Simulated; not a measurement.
# Simulated STM of Ni monolayer on Ta(100), started ferromagnetic, part 2 of 2

Aim: Tersoff-Hamann images and vacuum spectra of Ni monolayer on Ta(100), started ferromagnetic.

Plane-wave DFT, PBE, built-in PAW (the session's first sound run).

So far, absolute magnetization (μB): step 3 (band densities for the images) 5.4e-5.

## (4) Varying the input

A run with a changed input: it repeats the earlier run that gave the images with kpoints.mp_grid.grid from [14, 14, 1] to [3, 3, 1]; its output block differs too.

Input file input.yaml:

```yaml
crystal:
  lattice:
    - [4.6810468915, 0.0, 0.0]
    - [0.0, 4.6810468915, 0.0]
    - [0.0, 0.0, 25.0063058824]
  atoms:
    - { symbol: Ta, position: [0.0, 0.5, 0.3399142616] }
    - { symbol: Ta, position: [0.5, 0.0, 0.3399142616] }
    - { symbol: Ta, position: [0.0, 0.0, 0.4060975679] }
    - { symbol: Ta, position: [0.5, 0.5, 0.4060975679] }
    - { symbol: Ta, position: [0.0, 0.5, 0.471366741] }
    - { symbol: Ta, position: [0.5, 0.0, 0.471366741] }
    - { symbol: Ta, position: [0.0, 0.0, 0.5387636671] }
    - { symbol: Ta, position: [0.5, 0.5, 0.5387636671] }
    - { symbol: Ta, position: [0.0, 0.5, 0.6050777016] }
    - { symbol: Ta, position: [0.5, 0.0, 0.6050777016] }
    - { symbol: Ni, position: [0.0, 0.0, 0.6515034882], spin: 3.0 }
    - { symbol: Ni, position: [0.5, 0.5, 0.6515034882], spin: 3.0 }
magnetization:
  spin_polarized: true
kpoints:
  mp_grid: { grid: [3, 3, 1] }
hamiltonian:
  xc: pbe
scf:
  occupations: { method: fermi_dirac, width: 0.05 }
  convergence: { dr2_threshold: 1.0e-09 }
  n_extra_bands: 25
efield:
  axis: 3
  dipole_correction: true
  ramp_position: 0.97
  ramp_width: 0.06
output:
  band_densities: [{ e_range: [-0.7, 0] }, { e_range: [0, 0.7] }]
  write_potential: true
  write_density: true
  volumetric_format: npy
```

Started as:

```sh
$ dft run input.yaml --threads 4 --pin off --max-ram 6144MiB --backend cpu --events-out ev --progress --plain --runs-dir out
```

Wall time 47 s (4 threads of Arm Neoverse N1, shared host); peak memory 1.5 GiB.

```csv
quantity,this run,earlier run,difference
"work function, upper face (eV)",4.614,4.576,0.037
"work function, lower face (eV)",4.004,3.994,0.0098
dipole along the normal (e·Å),-0.07380,-0.07046,-0.0033
total moment (μB),0.7799,-4.90e-5,0.78
decay constant at -0.7 V (Å⁻¹),1.149,1.134,0.014
"corrugation at -0.7 V, setpoint from 2.5 Å (Å)",0.3036,0.2722,0.031
"corrugation at -0.7 V, setpoint from 2.5 Å, polarised tip (Å)",0.2824,0.2722,0.010
decay constant at +0.7 V (Å⁻¹),1.159,1.172,-0.014
"corrugation at +0.7 V, setpoint from 2.5 Å (Å)",0.3597,0.3944,-0.035
```

What moves beyond 0.01 in its unit (for the dipole 0.5 % and 5e-5 e·Å, for corrugations under 0.1 Å a tenth of their size): total moment (+0.78 μB), dipole along the normal (-0.00335 e·Å), work function, upper face (+0.0375 eV), corrugation at +0.7 V, setpoint from 2.5 Å (-0.0347 Å) and corrugation at -0.7 V, setpoint from 2.5 Å (+0.0314 Å), among others.

The change shows in the results, which are not taken further.

## (5) The same run with other settings: scf.occupations.method = "methfessel_paxton"

Another changed input: it repeats the earlier run that gave the images with scf.occupations.method from fermi_dirac to methfessel_paxton; its output block differs too.

Edit input.yaml of step 4 so:

```diff
@@ -21,3 +21,3 @@
 kpoints:
-  mp_grid: { grid: [3, 3, 1] }
+  mp_grid: { grid: [14, 14, 1] }
 hamiltonian:
@@ -25,3 +25,3 @@
 scf:
-  occupations: { method: fermi_dirac, width: 0.05 }
+  occupations: { method: methfessel_paxton, width: 0.05 }
   convergence: { dr2_threshold: 1.0e-09 }
```

Elapsed: 7.7 min, on 4 threads; peak memory 4.5 GiB; 30 min of CPU time.

Numbers from this step:

```yaml
energy_at_zero_smearing: -110996.1151 eV
work_function_upper_face: 4.549 eV
work_function_lower_face: 4.002 eV
dipole_along_the_normal: -0.06629 e·Å
decay_constant_at_minus_0p7_v: 1.132 Å⁻¹
decay_constant_at_plus_0p7_v: 1.170 Å⁻¹
step_between_the_vacuum_levels: 0.5474 eV
```

Tip height over the top atom over a1 and a2. Constant current at the density 1.139e-03 e/Å^3, sample bias -0.7 V.

Ten even steps from '_' (2.36 Å) to '@' (2.63 Å):
```
@@@@%%**++--..______..--++**%%@@
%%%%##**==--::......::--==**##%%
##****++==--------------==++****
++++==========++++++==========++
--------==++****##****++==------
....::--==**##%%%%%%##**==--::..
____..--++**%%@@@@@@%%**++--..__
____..--++##%%@@@@@@%%##++--..__
____..--++**%%@@@@@@%%**++--..__
....::--==**##%%%%%%##**==--::..
--------==++****##****++==------
++++==========++++++==========++
##****++==--------------==++****
%%%%##**==--::......::--==**##%%
@@@@%%**++--..______..--++**%%@@
@@@@%%##++--..______..--++##%%@@
```
Columns: a1 from 0 to 0.938; rows upwards: a2 from 0 to 0.938.

Tip height over the top atom over a1 and a2. Constant current at the density 1.139e-03 e/Å^3, sample bias -0.7 V, tip polarisation 0.4 along the up spin.

Ten even steps from '_' (2.36 Å) to '@' (2.63 Å):
```
@@@@%%**++--..______..--++**%%@@
%%%%##**==--::......::--==**##%%
##****++==--------------==++****
++++==========++++++==========++
--------==++****##****++==------
....::--==**##%%%%%%##**==--::..
____..--++**%%@@@@@@%%**++--..__
____..--++##%%@@@@@@%%##++--..__
____..--++**%%@@@@@@%%**++--..__
....::--==**##%%%%%%##**==--::..
--------==++****##****++==------
++++==========++++++==========++
##****++==--------------==++****
%%%%##**==--::......::--==**##%%
@@@@%%**++--..______..--++**%%@@
@@@@%%##++--..______..--++##%%@@
```
Columns: a1 from 0 to 0.938; rows upwards: a2 from 0 to 0.938.

Tip height over the top atom over a1 and a2. Constant current at the density 1.177e-03 e/Å^3, sample bias +0.7 V.

Ten even steps from '0' (2.27 Å) to '9' (2.66 Å):
```
9987532101235789
8876543212345678
7766544333445667
5555555555555555
3344566777665443
1234567888765432
0123578999875321
0013578999875310
0123578999875321
1234567888765432
3344566777665443
5555555555555555
7766544333445667
8876543212345678
9987532101235789
9987531000135789
```
Columns: a1 from 0 to 0.938; rows upwards: a2 from 0 to 0.938.

Tip height over the top atom over a1 and a2. Constant current at the density 1.177e-03 e/Å^3, sample bias +0.7 V, tip polarisation 0.4 along the up spin.

Ten even steps from '0' (2.27 Å) to '9' (2.66 Å):
```
9987532101235789
8876543212345678
7766544333445667
5555555555555555
3344566777665443
1234567888765432
0123578999875321
0013578999875310
0123578999875321
1234567888765432
3344566777665443
5555555555555555
7766544333445667
8876543212345678
9987532101235789
9987531000135789
```
Columns: a1 from 0 to 0.938; rows upwards: a2 from 0 to 0.938.

```
                                                     quantity  this run  earlier run  difference
                               work function, upper face (eV)     4.549        4.576      -0.027
                               work function, lower face (eV)     4.002        3.994      0.0074
                                dipole along the normal (e·Å)  -0.06629     -0.07046      0.0042
                               decay constant at -0.7 V (Å⁻¹)     1.132        1.134     -0.0025
               corrugation at -0.7 V, setpoint from 2.5 Å (Å)    0.2726       0.2722      4.4e-4
corrugation at -0.7 V, setpoint from 2.5 Å, polarised tip (Å)    0.2726       0.2722      4.4e-4
                               decay constant at +0.7 V (Å⁻¹)     1.170        1.172     -0.0024
               corrugation at +0.7 V, setpoint from 2.5 Å (Å)    0.3959       0.3944      0.0015
```

What moves beyond 0.01 in its unit (for the dipole 0.5 % and 5e-5 e·Å, for corrugations under 0.1 Å a tenth of their size): dipole along the normal (+0.00417 e·Å) and work function, upper face (-0.0271 eV).

## (6) Outcome

```yaml
work_function: 4.58 eV
filled_states_sample_bias_minus_0p2_v_setpoint_the_mean_density_at_2p5_a: corrugation 0.16 Å, highest over Ni
filled_states_sample_bias_minus_0p2_v_setpoint_the_mean_density_at_4_a: corrugation 0.035 Å, highest over Ni
filled_states_sample_bias_minus_0p7_v_setpoint_the_mean_density_at_2p5_a: corrugation 0.27 Å, highest over Ni
filled_states_sample_bias_minus_0p7_v_setpoint_the_mean_density_at_4_a: corrugation 0.067 Å, highest over Ni
filled_states_sample_bias_minus_1p5_v_setpoint_the_mean_density_at_2p5_a: corrugation 0.28 Å, highest over Ni
filled_states_sample_bias_minus_1p5_v_setpoint_the_mean_density_at_4_a: corrugation 0.066 Å, highest over Ni
empty_states_sample_bias_plus_0p2_v_setpoint_the_mean_density_at_2p5_a: corrugation 0.25 Å, highest over Ni
empty_states_sample_bias_plus_0p2_v_setpoint_the_mean_density_at_4_a: corrugation 0.077 Å, highest over Ni
empty_states_sample_bias_plus_0p7_v_setpoint_the_mean_density_at_2p5_a: corrugation 0.39 Å, highest over Ni
empty_states_sample_bias_plus_0p7_v_setpoint_the_mean_density_at_4_a: corrugation 0.16 Å, highest over Ni
empty_states_sample_bias_plus_1p5_v_setpoint_the_mean_density_at_2p5_a: corrugation 0.27 Å, highest over Ni
empty_states_sample_bias_plus_1p5_v_setpoint_the_mean_density_at_4_a: corrugation 0.088 Å, highest over Ni
```

In words: The bright spots lie over Ni in the filled states and over Ni in the empty states, with corrugations from 0.035 to 0.39 Å. Between 3 and 5 Å the density falls as exp(−2κz) with κ from 1.13 to 1.19 Å⁻¹, so the current drops by a factor of 9.7 to 11 per ångström. The Tersoff-Hamann model takes an s-wave tip and leaves out forces between tip and sample. Images nearer than 3 Å are at the edge of what it can describe. The in-plane cell was held at the value typed in, not relaxed. The magnetic order is the one reached from the typed start; other orders were not compared. Spin-orbit coupling is left out, which matters for the bands of elements this heavy.

[Logs are printed without paths, hosts, clocks, repeated set-up lines and the standing remarks that a program may print on its own settings, such as how far it seeks lower states.]

[Hosts, paths, dates, database ids (printed as entryN), source tags and the programs' standing remarks are cut or masked in the printed files.]
